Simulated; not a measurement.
# 1T-GeS2 bilayer (AB) in a perpendicular field

Aim: how the 1T-GeS2 bilayer (AB) screens a field along its normal, and what the field does to its bands. A positive field points along +c.

Method: plane-wave DFT, PBE-D3(BJ), built-in PAW, in the first sound run; inputs show where later runs differ.

## Step 1: The starting structure

The cell holds 6 atoms: 4 S and 2 Ge. Its edges and angles: a = 3.450 Å, b = 3.450 Å, c = 44.178 Å, α = 90.0°, β = 90.0°, γ = 120.0°. Regions: layer 1: 1T-GeS2, 3 atoms (2 S and 1 Ge); layer 2: 1T-GeS2, 3 atoms (2 S and 1 Ge). Vacuum lies along c.

Structure file:

```cif
data_structure
_symmetry_space_group_name_H-M 'P 1'
_symmetry_Int_Tables_number 1
_cell_length_a 3.4500
_cell_length_b 3.4500
_cell_length_c 44.1777
_cell_angle_alpha 90.000
_cell_angle_beta 90.000
_cell_angle_gamma 120.000
_cell_volume 455.38
loop_
_atom_site_label
_atom_site_type_symbol
_atom_site_fract_x
_atom_site_fract_y
_atom_site_fract_z
_atom_site_occupancy
S1 S 0.66667 0.33333 0.42555 1
Ge2 Ge 0.00000 0.00000 0.44580 1
S3 S 0.33333 0.66667 0.46605 1
S4 S 0.00000 0.00000 0.53395 1
Ge5 Ge 0.33333 0.66667 0.55420 1
S6 S 0.66667 0.33333 0.57445 1
```

## Step 2: Relaxing the slab

The starting cell is a guess, so the in-plane lattice and the atoms are relaxed first, with the slab cut off from its images along the normal.

The input, input.yaml:

```yaml
crystal:
  lattice:
    - [3.45, 0.0, 0.0]
    - [-1.725, 2.9877876431, 0.0]
    - [0.0, 0.0, 44.1777087641]
  atoms:
    - { symbol: S, position: [0.6666666667, 0.3333333333, 0.4255539847] }
    - { symbol: Ge, position: [0.0, 0.0, 0.4458001047] }
    - { symbol: S, position: [0.3333333333, 0.6666666667, 0.4660462246] }
    - { symbol: S, position: [0.0, 0.0, 0.5339537754] }
    - { symbol: Ge, position: [0.3333333333, 0.6666666667, 0.5541998953] }
    - { symbol: S, position: [0.6666666667, 0.3333333333, 0.5744460153] }
  periodic: [true, true, false]
kpoints:
  mp_grid: { grid: [12, 12, 1] }
hamiltonian:
  xc: pbe
  dispersion: d3bj
scf:
  occupations: { method: fermi_dirac, width: 0.05 }
  convergence: { dr2_threshold: 1.0e-09 }
relax:
  f_tol: 0.004
  max_steps: 90
  cell: {}
output:
  write_potential: true
  write_density: true
  volumetric_format: npy
```

Launch:

```sh
dft run input.yaml --threads 4 --pin off --max-ram 6144MiB --backend cpu --events-out ev --progress --plain --runs-dir out
```

Numbers of over 12 decimals in the logs are rounded to 6 here.

Output:

```text
Warning: relax.cell: scf.convergence.dr2_threshold = 1e-9 eV is looser than the 2.183243817e-10 eV advised for a relaxation that steers and ends on the stress (1e-10 eV for each atom of the cell: 6, times the square of relax.cell.stress_2d_tol = 0.05 N/m over 16.6 Å (the atoms' height at the walk's start and 5 Å past either face), 3.016e-2 GPa, over a crystal's default 0.05). What an SCF threshold leaves in a stress goes as its square root, and in the free energy as the threshold itself, and one threshold admits the most on a small cell: [figures from the program's tests cut] Set scf.convergence.dr2_threshold to 2.183243817e-10 eV or tighter. [rest of the remark cut]
Engine: dft, x86_64-unknown-linux-gnu
Pseudopotentials: kind: paw
Pseudopotential: S, paw, valence charge 6, recommended cutoff 420 eV (normal), S.paw
Pseudopotential: Ge, paw, valence charge 14, recommended cutoff 420 eV (normal), Ge.paw
Functional definition: PBE
  parameter kappa = 0.804
  parameter beta = 0.066725
  exchange = pbe_x(kappa = kappa, mu = beta*pi^2/3)
  correlation = pbe_c(beta = beta)
Crystal: 6 atoms, lattice volume = 455.378 Å³
Basis set: ecut = 420 eV, 8847 PW (Γ), exchange–correlation on 48×48×600 points (8 copies of the dense FFT grid, shifted against one another)
Bands: 32, of which v1, the nominal top of the filled ones, is band 26 counted from 1 (25 counted from 0)
Symmetry: 12 space group operations
Space group: P-3m1 (ITA 164), of the structure as read, at distance tolerance 7.7e-5 Å
k-points: 19 of 144
Non-local potential: S, projectors of the file, l = 0: 2, l = 1: 2, l = 2: 2
Non-local potential: Ge, projectors of the file, l = 0: 2, l = 1: 2, l = 2: 3, l = 3: 1
PAW form: soft (Blöchl's): semilocal exchange-correlation on the pseudo side does not see the compensation charge
PAW one-centre angular grid: S, 110 points (default); XC on 64 Gauss nodes
PAW one-centre angular grid: Ge, 590 points (default); XC on 64 Gauss nodes
Initial density: superposition of atomic densities (neutral atoms: chi_scale 0, normalization atom), corrected by the library's trained network
Initial wavefunctions: pseudopotential atomic-orbital guess
Functional: x = pbe(κ = 0.804, μ = 0.219515), c = pbe(β = 0.066725)
SCF iter   1: F=—  HF=-12194.658857 eV  |F-HF|=—  |Δ(HF+E_count)|=         —  Δρ=2.59e-3  dr2=5.55e-2  ethr=1.77e-3  ⟨swp⟩=15.2  Hψ=4954  notcnv=0
preconditioner: auto → Resta (q_TF=auto, 1.900 Å⁻¹)  ε∞=1.5  [insulator: Δε(μ)=0.956 eV  Ē_g=18.052 eV  σ=0.050 eV  W_gap=1.00  n_scr=26 (ndim 8)  ℏωp=12.5 eV  f_vac=0.764  D(μ)=0.00/eV (n_scr^D=0)  ε∞_Penn≈1.5  vacuum switching on, ρ_ref=2.4e-2 e/Å³]
SCF iter   2: F=—  HF=-12194.653135 eV  |F-HF|=—  |Δ(HF+E_count)|=   5.72e-3  Δρ=1.53e-3  dr2=6.23e-2  ethr=1.07e-4  ⟨swp⟩=4.8  Hψ=1718  notcnv=0  defer=21
SCF iter   3: F=—  HF=-12194.644885 eV  |F-HF|=—  |Δ(HF+E_count)|=   8.25e-3  Δρ=7.42e-4  dr2=6.20e-3  ethr=1.07e-4  ⟨swp⟩=4.1  Hψ=1041  notcnv=0  defer=21
SCF iter   4: F=—  HF=-12194.645112 eV  |F-HF|=—  |Δ(HF+E_count)|=   2.27e-4  Δρ=2.63e-4  dr2=3.16e-4  ethr=1.19e-5  ⟨swp⟩=3.0  Hψ=1060  notcnv=0  defer=21
SCF iter   5: F=—  HF=-12194.645467 eV  |F-HF|=—  |Δ(HF+E_count)|=   3.55e-4  Δρ=6.61e-5  dr2=1.17e-5  ethr=6.07e-7  ⟨swp⟩=3.6  Hψ=1418  notcnv=0  defer=21
SCF iter   6: F=—  HF=-12194.645354 eV  |F-HF|=—  |Δ(HF+E_count)|=   1.12e-4  Δρ=3.12e-5  dr2=3.02e-6  ethr=2.26e-8  ⟨swp⟩=2.9  Hψ=1299  notcnv=0  defer=21
SCF iter   7: F=—  HF=-12194.645233 eV  |F-HF|=—  |Δ(HF+E_count)|=   1.21e-4  Δρ=4.62e-6  dr2=7.53e-8  ethr=5.81e-9  ⟨swp⟩=2.8  Hψ=1323  notcnv=0  defer=21
SCF iter   8: F=—  HF=-12194.645233 eV  |F-HF|=—  |Δ(HF+E_count)|=   3.09e-8  Δρ=1.03e-6  dr2=4.69e-9  ethr=1.45e-10  ⟨swp⟩=3.5  Hψ=1528  notcnv=0  defer=21
SCF iter   9: F=—  HF=-12194.645233 eV  |F-HF|=—  |Δ(HF+E_count)|=   2.35e-8  Δρ=4.71e-7  dr2=1.27e-9  ethr=1.92e-12  ⟨swp⟩=13.6  Hψ=5425  notcnv=0
SCF iter  10: F=-12194.645233 eV  HF=-12194.645233 eV  |F-HF|=7.46e-11  |Δ(HF+E_count)|=  8.40e-10  Δρ=6.90e-8  dr2=2.21e-11  ethr=1.92e-12  ⟨swp⟩=11.0  Hψ=4427  notcnv=0
SCF 1 converged in 10 iterations: F = -12194.645233 eV  dr2 = 2.21e-11
  greatest PAW one-centre occupation: 0.999 electrons in one spin orbital (limit 2), on the Ge atom at site 4 (counted from 0), in its partial waves of l = 2
relax step   1: F+E_penalty+E_count = -12194.64523309 eV  Δ(F+E_penalty+E_count) = +0.000e0 eV  max|allowed force component| = 6.230e0 eV/Å  Δτ_max = 0.0000 Å  P = +46.541 N/m  Ω = 455.378 Å³  fix = [c, alpha, beta]  reactions: c +0.000 N/m  (10 SCF iters, accepted)
Crystal: 6 atoms, lattice volume = 468.365 Å³
Basis set: ecut = 420 eV, 9093 PW (Γ), exchange–correlation on 48×48×600 points (8 copies of the dense FFT grid, shifted against one another)
Initial density: handed on by an earlier stage of this run
Initial wavefunctions: those handed on with the density
iter 1 solved again at ethr=6.80e-4 eV; its pass at ethr=3.10e-3 eV (dr2=3.54e-1 eV) is discarded
SCF iter   1: F=—  HF=-12199.005220 eV  |F-HF|=—  |Δ(HF+E_count)|=         —  Δρ=7.17e-3  dr2=3.53e-1  ethr=6.80e-4  ⟨swp⟩=2.1  Hψ=4822  notcnv=0
preconditioner: auto → Resta (q_TF=auto, 1.891 Å⁻¹)  ε∞=1.5  [insulator: Δε(μ)=0.720 eV  Ē_g=17.477 eV  σ=0.050 eV  W_gap=1.00  n_scr=26 (ndim 8)  ℏωp=12.4 eV  f_vac=0.757  D(μ)=0.00/eV (n_scr^D=0)  ε∞_Penn≈1.5  vacuum switching on, ρ_ref=2.2e-2 e/Å³]
SCF iter   2: F=—  HF=-12198.931053 eV  |F-HF|=—  |Δ(HF+E_count)|=   7.42e-2  Δρ=3.18e-3  dr2=4.20e-2  ethr=6.79e-4  ⟨swp⟩=4.0  Hψ=1144  notcnv=0  defer=1
SCF iter   3: F=—  HF=-12198.931772 eV  |F-HF|=—  |Δ(HF+E_count)|=   7.19e-4  Δρ=1.92e-3  dr2=3.10e-2  ethr=8.08e-5  ⟨swp⟩=4.3  Hψ=1386  notcnv=0
SCF iter   4: F=—  HF=-12198.929338 eV  |F-HF|=—  |Δ(HF+E_count)|=   2.43e-3  Δρ=1.07e-3  dr2=6.78e-3  ethr=5.97e-5  ⟨swp⟩=3.2  Hψ=1036  notcnv=0  defer=6
SCF iter   5: F=—  HF=-12198.928982 eV  |F-HF|=—  |Δ(HF+E_count)|=   3.56e-4  Δρ=5.89e-4  dr2=1.93e-3  ethr=1.30e-5  ⟨swp⟩=2.4  Hψ=836  notcnv=0  defer=6
SCF iter   6: F=—  HF=-12198.928851 eV  |F-HF|=—  |Δ(HF+E_count)|=   1.31e-4  Δρ=1.80e-4  dr2=1.62e-4  ethr=3.71e-6  ⟨swp⟩=2.6  Hψ=892  notcnv=0  defer=6
SCF iter   7: F=—  HF=-12198.928844 eV  |F-HF|=—  |Δ(HF+E_count)|=   7.62e-6  Δρ=3.42e-5  dr2=8.54e-6  ethr=3.11e-7  ⟨swp⟩=2.9  Hψ=1199  notcnv=0  defer=6
SCF iter   8: F=—  HF=-12198.928704 eV  |F-HF|=—  |Δ(HF+E_count)|=   1.39e-4  Δρ=6.27e-6  dr2=2.45e-7  ethr=1.64e-8  ⟨swp⟩=3.1  Hψ=1356  notcnv=0  defer=6
SCF iter   9: F=—  HF=-12198.928591 eV  |F-HF|=—  |Δ(HF+E_count)|=   1.13e-4  Δρ=1.53e-6  dr2=1.46e-8  ethr=4.71e-10  ⟨swp⟩=3.3  Hψ=1467  notcnv=0  defer=6
[...]
SCF iter   5: F=—  HF=-12200.401936 eV  |F-HF|=—  |Δ(HF+E_count)|=   3.37e-4  Δρ=7.61e-5  dr2=8.85e-5  ethr=2.22e-6  ⟨swp⟩=3.1  Hψ=1087  notcnv=0  defer=11
SCF iter   6: F=—  HF=-12200.401857 eV  |F-HF|=—  |Δ(HF+E_count)|=   7.90e-5  Δρ=2.04e-5  dr2=1.97e-6  ethr=1.70e-7  ⟨swp⟩=3.1  Hψ=1048  notcnv=0  defer=11
SCF iter   7: F=—  HF=-12200.401749 eV  |F-HF|=—  |Δ(HF+E_count)|=   1.08e-4  Δρ=5.57e-6  dr2=8.31e-8  ethr=3.79e-9  ⟨swp⟩=3.0  Hψ=1289  notcnv=0  defer=11
SCF iter   8: F=—  HF=-12200.401749 eV  |F-HF|=—  |Δ(HF+E_count)|=   1.20e-7  Δρ=1.56e-6  dr2=6.20e-9  ethr=1.60e-10  ⟨swp⟩=2.9  Hψ=1290  notcnv=0  defer=11
SCF iter   9: F=-12200.401749 eV  HF=-12200.401749 eV  |F-HF|=4.86e-10  |Δ(HF+E_count)|=   2.06e-8  Δρ=2.55e-7  dr2=4.80e-10  ethr=1.92e-12  ⟨swp⟩=12.0  Hψ=5226  notcnv=0
SCF 3 converged in 9 iterations: F = -12200.401749 eV  dr2 = 4.80e-10
relax step   3: F+E_penalty+E_count = -12200.40174936 eV  Δ(F+E_penalty+E_count) = -1.473e0 eV  max|allowed force component| = 1.325e0 eV/Å  Δτ_max = 0.1944 Å  P = +2.713 N/m  Ω = 464.478 Å³  energy of the carried Pulay correction = -4.332e-4 eV  fix = [c, alpha, beta]  reactions: c +0.000 N/m  (9 SCF iters, accepted)
[...]
relax step   4: F+E_penalty+E_count = -12200.76004112 eV  Δ(F+E_penalty+E_count) = -3.583e-1 eV  max|allowed force component| = 3.916e-1 eV/Å  Δτ_max = 0.1944 Å  P = -0.379 N/m  Ω = 459.167 Å³  energy of the carried Pulay correction = -1.814e-4 eV  fix = [c, alpha, beta]  reactions: c -0.000 N/m  (10 SCF iters, accepted)
[...]
relax step   5: F+E_penalty+E_count = -12200.92611820 eV  Δ(F+E_penalty+E_count) = -1.661e-1 eV  max|allowed force component| = 1.186e-1 eV/Å  Δτ_max = 0.2000 Å  P = -1.024 N/m  Ω = 454.091 Å³  energy of the carried Pulay correction = +6.198e-5 eV  fix = [c, alpha, beta]  reactions: c -0.000 N/m  (9 SCF iters, accepted)
[...]
relax step   6: F+E_penalty+E_count = -12200.98881510 eV  Δ(F+E_penalty+E_count) = -6.270e-2 eV  max|allowed force component| = 5.220e-2 eV/Å  Δτ_max = 0.1954 Å  P = +0.424 N/m  Ω = 445.335 Å³  energy of the carried Pulay correction = +4.882e-4 eV  fix = [c, alpha, beta]  reactions: c +0.000 N/m  (11 SCF iters, accepted)
[...]
relax step   7: F+E_penalty+E_count = -12200.99392730 eV  Δ(F+E_penalty+E_count) = -5.112e-3 eV  max|allowed force component| = 1.504e-2 eV/Å  Δτ_max = 0.0905 Å  P = -0.042 N/m  Ω = 445.961 Å³  energy of the carried Pulay correction = +4.575e-4 eV  fix = [c, alpha, beta]  reactions: c -0.000 N/m  (10 SCF iters, accepted)
[...]
relax step   8: F+E_penalty+E_count = -12200.99396724 eV  Δ(F+E_penalty+E_count) = -3.994e-5 eV  max|allowed force component| = 1.767e-3 eV/Å  Δτ_max = 0.0042 Å  P = +0.003 N/m  Ω = 445.773 Å³  energy of the carried Pulay correction = +4.667e-4 eV  fix = [c, alpha, beta]  reactions: c +0.000 N/m  (8 SCF iters, accepted)
Initial wavefunctions: pseudopotential atomic-orbital guess (no wavefunctions were taken with the density)
iter 1 solved again at ethr=5.00e-7 eV; its pass at ethr=3.10e-3 eV (dr2=2.60e-4 eV) is discarded
SCF iter   1: F=—  HF=-12200.993990 eV  |F-HF|=—  |Δ(HF+E_count)|=         —  Δρ=5.70e-6  dr2=4.51e-8  ethr=5.00e-7  ⟨swp⟩=5.3  Hψ=6834  notcnv=0
eigensolver tolerance schedule: the retry pair's looser diagonalisation over-reported the residual by 5765.96 of it (diagonalisation noise at 13.20 of the residual, at the tolerance the schedule requests for it); recorded, not acted on — ethr = c·dr2/N_el stays at c = 1.0e-1
SCF iter   2: F=—  HF=-12200.993676 eV  |F-HF|=—  |Δ(HF+E_count)|=   3.14e-4  Δρ=3.48e-6  dr2=1.90e-8  ethr=8.66e-11  ⟨swp⟩=4.6  Hψ=2138  notcnv=0
SCF iter   3: F=—  HF=-12200.993676 eV  |F-HF|=—  |Δ(HF+E_count)|=   2.19e-8  Δρ=1.12e-6  dr2=1.05e-8  ethr=3.66e-11  ⟨swp⟩=2.1  Hψ=1114  notcnv=0
SCF iter   4: F=—  HF=-12200.993676 eV  |F-HF|=—  |Δ(HF+E_count)|=  5.09e-11  Δρ=6.11e-7  dr2=1.01e-8  ethr=2.02e-11  ⟨swp⟩=4.0  Hψ=1378  notcnv=0
SCF iter   5: F=-12200.993676 eV  HF=-12200.993676 eV  |F-HF|=6.49e-10  |Δ(HF+E_count)|=  8.06e-10  Δρ=2.20e-7  dr2=6.14e-10  ethr=1.92e-12  ⟨swp⟩=13.1  Hψ=5152  notcnv=0
SCF 9 converged in 5 iterations: F = -12200.993676 eV  dr2 = 6.14e-10
relax step   9: F+E_penalty+E_count = -12200.99367582 eV  Δ(F+E_penalty+E_count) = +2.914e-4 eV  max|allowed force component| = 1.742e-3 eV/Å  Δτ_max = 0.0000 Å  P = -0.009 N/m  Ω = 445.773 Å³  fix = [c, alpha, beta]  reactions: c -0.000 N/m  stress off target by 8.92e-3 N/m on what of the cell is left free  SCF on the basis re-selected at this cell (its energy is not comparable with the rows above)  (5 SCF iters)
basis re-selected at this cell: Δ(F+E_penalty+E_count) = +2.914e-4 eV, ΔP = -0.012 N/m vs the last step (what re-selecting the basis moved, of the pressure what is left beyond the Pulay correction that the steps carried, after the strain that the cell walked since its last selection, with what the two solves' SCF thresholds leave and, on support functions, any second-order correction that the steps lacked; it is no m [...]
SCF converged after 5 iterations
Free energy (F): -12200.993676 eV
Harris-Foulkes:  -12200.993676 eV  (|F-HF|=6.49e-10)
Internal energy: -12200.993378 eV  (E = F + TS)
E sigma→0 (E₀):  -12200.993527 eV
Entropy (-TS):   -0.000298 eV (-0.050 meV/atom)
Fermi energy:    -6.079284 eV
--- Per-component energies (eV) ---
  E_band       = -994.652439
  E_kinetic    = 649.952273
  E_local      = -186254.225632  (includes V_loc(G=0)·N_el)
  E_nonlocal   = 957.198889
  E_hartree    = 92392.569107
  E_xc         = -538.062895
  E_vxc        = -477.344113  (∫ρ·V_xc dr)
  E_paw        = -6446.890209  (= ΣΔE_a)
  E_vpaw       = -655.370346  (= ΣTr[D̂ρ^β])
  E_aug_tail   = 0.000703  (compensation charges beyond the density's cutoff)
  E_ewald      = 87040.100243
  E_disp       = -1.635857  (pairwise vdW)
  E_smearing   = -0.000298  (= −TS)
  E_closure    = 0.000000  (closes the sum)
  Σ components = -12200.993676   (vs F -12200.993676, Δ=0.00e0)
--- Forces (eV/Å), atoms counted from 1 ---
  atom   1  S      0.00000000    -0.00000000     0.00174157
  atom   2  Ge     0.00000000     0.00000000     0.00019108
  atom   3  S     -0.00000000     0.00000000    -0.00119528
  atom   4  S      0.00000000    -0.00000000     0.00119528
  atom   5  Ge     0.00000000    -0.00000000    -0.00019108
  atom   6  S     -0.00000000     0.00000000    -0.00174157
  max |Σ_I F_I| component: 1.16e-18 eV/Å
--- 2D stress c σ (N/m, compression-positive) ---
       -0.008915      -0.000000       0.000000
       -0.000000      -0.008915       0.000000
        0.000000       0.000000      -0.000000
  P = ½ c Tr σ = -0.0089 N/m
--- Band table (eV; the first three rows and the last of 19) ---
  k-point 0: bands = [... 22 lower, -6.6103, -6.6103, -6.5730, -6.5730, -4.1918, -3.6886, -2.3338, -2.2826, ... 2 higher]
  k-point 1: bands = [... 22 lower, -6.9593, -6.8651, -6.4667, -6.4156, -3.7665, -3.4655, -1.9617, -1.8674, ... 2 higher]
  k-point 2: bands = [... 22 lower, -7.7543, -7.0166, -6.4491, -6.3762, -3.7038, -3.6571, -1.7191, -1.3958, ... 2 higher]
  k-point 18: bands = [... 22 lower, -7.5222, -7.4655, -7.4655, -7.3240, -4.2650, -4.2650, -0.8432, -0.3615, ... 2 higher]
  the weakly bound empty levels are not read free of the cell's end (no_gap_told)
--- Relaxed structure (8 steps of the walk, 8 accepted, 1 SCFs on fresh bases) ---
  F+E_penalty+E_count = -12200.99367582 eV   max|allowed force component| = 1.742e-3 eV/Å   (the final SCF, on the basis selected at the relaxed cell)
  cell:  # Å, volume = 445.7734 Å³
    - [3.413423, 0.0, 0]
    - [-1.706712, 2.956111, 0]
    - [0, 0, 44.1777087641]
  atoms:
    - { symbol: S, position: [0.666667, 0.333333, 0.401394] }
    - { symbol: Ge, position: [0, 0, 0.433022] }
    - { symbol: S, position: [0.333333, 0.666667, 0.464605] }
    - { symbol: S, position: [0, 0, 0.535395] }
    - { symbol: Ge, position: [0.333333, 0.666667, 0.566978] }
    - { symbol: S, position: [0.666667, 0.333333, 0.598606] }
```

Run time: 45 s. Hardware: 4 threads of Intel Xeon Platinum 8488C (Sapphire Rapids), shared host; peak memory 1 GiB; 2.8 min of CPU time.

Relaxation path:

```tsv
step	energy less that of the first step (eV)	largest force component (eV/Å)	volume (Å³)
1	0.0000	6.2304	455.38
2	-4.2834	3.3625	468.37
3	-5.7565	1.3247	464.48
4	-6.1148	0.3916	459.17
5	-6.2809	0.1186	454.09
6	-6.3436	0.0522	445.34
7	-6.3487	0.0150	445.96
8	-6.3487	0.0018	445.77
9*	-6.3484	0.0017	445.77
```

Relaxation steps marked * repeat the geometry before them on a plane-wave basis chosen anew for their cell, so energy and pressure can jump there.

The run keeps the 12 symmetry operations that it works with, so distortions that break them were not tested.

```tsv
cell as run	before	after	change
a (Å)	3.450	3.413	-1.1 %
b (Å)	3.450	3.413	-1.1 %
```

The atoms that moved most (Å, along periodic axes as changes of fractional coordinates times the final cell, across vacuum about the mean position):

```tsv
atom	dx	dy	dz	length
S1	0.000	0.000	-1.067	1.067
S6	0.000	0.000	1.067	1.067
Ge5	0.000	0.000	0.565	0.565
Ge2	0.000	0.000	-0.565	0.565
S4	0.000	0.000	0.064	0.064
S3	0.000	0.000	-0.064	0.064
```

Final coordinates:

```xyz
6
Lattice="3.4134 0.0000 0.0000 -1.7067 2.9561 0.0000 0.0000 0.0000 44.1777" Properties=species:S:1:pos:R:3
S     1.7067    0.9854   17.7327
Ge    0.0000    0.0000   19.1299
S     0.0000    1.9707   20.5252
S     0.0000    0.0000   23.6525
Ge    0.0000    1.9707   25.0478
S     1.7067    0.9854   26.4450
```

This step gave:

```yaml
energy_at_zero_smearing: -12200.9935 eV
```

The lattice constant a goes from 3.450 to 3.413 Å.

(Continued in part 2 of 3.)

[Logs are printed without paths, hosts, clocks, repeated set-up lines and the standing remarks that a program may print on its own settings, such as how far it seeks lower states.]

[Hosts, paths, dates, database ids (printed as entryN), source tags and the programs' standing remarks are cut or masked in the printed files.]

[Maps of the electrostatic potential energy from the program leave out the sawtooth potential of an applied field or a dipole correction, so their vacuum need not be flat; planar profiles and work functions include it.]
